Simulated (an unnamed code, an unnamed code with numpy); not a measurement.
Entries from a set of simulations; values are calculated unless marked as measured.

```xyz
2
Lattice="0.000 2.836 2.836 2.836 0.000 2.836 2.836 2.836 0.000" Properties=species:S:1:pos:R:3 pbc="T T T" subject="Band extrema and thermoelectric coefficients of Ge" method="DFT r2SCAN, scalar-relativistic, plane waves, PAW; PAW set soft_1" program="unnamed code and the unnamed code with numpy post-processing" settings_of_one_run="cutoff 500 eV, 10×10×10 k-mesh, fixed occupations, PAW set soft 1" cost="7 runs, 17 s in all on 4 threads of Arm Neoverse V2, shared host (the runs of this entry)" notes="The valence top is 3-fold degenerate, so holes have several branches whose masses depend on direction. Spin–orbit coupling, left out here, would split a branch off, which lowers the hole density of states and the p-type Seebeck coefficient. At 300 K and 1e18 cm⁻³ the holes give a Lorenz number of 2.38e-8 V²/K², against 1.86e-8 for one parabolic band: non-parabolic or further bands raise it, and so does an edge that the interpolation resolves poorly, so the value is rough. Semilocal functionals usually give gaps that are too small, and light masses that are too light along with them. Spin–orbit coupling is left out, which can shift and split bands of the heavier elements." gap="0.365 eV, direct" valence_band_maximum="Γ" conduction_band_minimum="Γ" electron_masses_m="0.0174, 0.0174, 0.0174" hole_masses_along_100_from_the_top_branch_down_m="0.212, 0.212, 0.0172" hole_masses_along_111_from_the_top_branch_down_m="0.488, 0.488, 0.0158" seebeck_coefficient_at_300_k_p_type_1e19_cm_minus3_x_y_z="280, 280, 280 µV/K"
Ge    0.000    0.000    0.000
Ge    1.418    1.418    1.418
```

[Launcher and loader lines and one remark on files are left out of these logs.]

[Logs are printed without paths, hosts, clocks, repeated set-up lines and the standing remarks that a program may print on its own settings, such as how far it seeks lower states.]

[Hosts, paths, dates, database ids (printed as entryN), source tags and the programs' standing remarks are cut or masked in the printed files.]
